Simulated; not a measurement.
Records of electronic-structure calculations.

## TiPbSe3 (built on the sites of a database entry of HfPbO3): the cell at rest

It takes space group Pm-3m (No. 221, cubic). Conventional cell: a = 4.932 Å, b = 4.932 Å, c = 4.932 Å, α = 90.00°, β = 90.00°, γ = 90.00°. Nearest to Ti lie 6 Se at 2.47 Å. Nearest to Pb lie 12 Se at 3.49 Å. Se has 2 Ti at 2.47 Å and 4 Pb at 3.49 Å nearest. Farther neighbours and most contacts between anions are not listed.

```yaml
method: DFT PBEsol, scalar-relativistic, plane waves, PAW
program: unnamed code
settings_of_one_run: cutoff 420 eV, 8×8×8 k-mesh, Methfessel-Paxton occupations, smearing width 0.2 eV
cost: 4 runs, 14 s in all on 8 threads of Arm Neoverse V2, shared host (the runs of this entry)
notes: The structure was built from a prototype and need not be the compound’s stable phase. Spin-orbit coupling is left out, which can matter for the heavy elements here. The starting cell was built on a prototype and not taken from a measurement, so the phase need not exist.
space_group_after_relaxation_within_0p01_a: Pm-3m
lattice_constant_a: 4.932 Å
lattice_constant_b: 4.932 Å
lattice_constant_c: 4.932 Å
volume_per_atom: 24.0 Å³
```

The forces vanish by symmetry and the pressure is 0.002 GPa, within the tolerances set. The cell now holds 24.00 Å³/atom. The relaxation keeps the symmetry of its start, so it says nothing on stability against lower symmetry.

[Logs are printed without paths, hosts, clocks, repeated set-up lines and the standing remarks that a program may print on its own settings, such as how far it seeks lower states.]

[Hosts, paths, dates, database ids (printed as entryN), source tags and the programs' standing remarks are cut or masked in the printed files.]
